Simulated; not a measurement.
```
5-layer 2H-WSTe (2H stacking) in a perpendicular field
1.0
     3.32256    0.00000    0.00000
    -1.66128    2.87742    0.00000
     0.00000    0.00000   47.16619
Te W S
5 5 5
Direct
  0.33333 0.66667 0.19081
  0.00000 0.00000 0.32756
  0.33333 0.66667 0.46403
  0.00000 0.00000 0.60048
  0.33333 0.66667 0.73694
  0.00000 0.00000 0.23169
  0.33333 0.66667 0.36839
  0.00000 0.00000 0.50484
  0.33333 0.66667 0.64131
  0.00000 0.00000 0.77781
  0.33333 0.66667 0.26320
  0.00000 0.00000 0.39986
  0.33333 0.66667 0.53632
  0.00000 0.00000 0.67273
  0.33333 0.66667 0.80919
# method: plane-wave DFT, PBE-D3(BJ), built-in PAW (and 1 further level or step)
# program: unnamed code
# settings of one run: cutoff 420 eV, 18×18×1 k-mesh, Fermi-Dirac occupations, smearing width 0.02585 eV, 5 layers, stack 5-layer 2H-WSTe (2H stacking), PAW set soft 2
# cost: 6 runs, 43 min in all on 4 threads of Arm Neoverse V1, shared host (the runs of this entry)
# notes: The program’s warnings: xc potential rough in thin density. There is no gap over 0.03 eV, with or without the field. The main runs have no spin polarisation; a magnetic state could lie lower and would change these results. Spin-orbit coupling is left out, which matters for the bands of elements this heavy.
# gap without field: none
# work function, upper face: 5.69 eV
# step between the vacuum levels: 2.59 eV
# equivalent conductor thickness, atoms held: 31.6 Å
```

[Logs are printed without paths, hosts, clocks, repeated set-up lines and the standing remarks that a program may print on its own settings, such as how far it seeks lower states.]

[Hosts, paths, dates, database ids (printed as entryN), source tags and the programs' standing remarks are cut or masked in the printed files.]

[Maps of the electrostatic potential energy from the program leave out the sawtooth potential of an applied field or a dipole correction, so their vacuum need not be flat; planar profiles and work functions include it.]
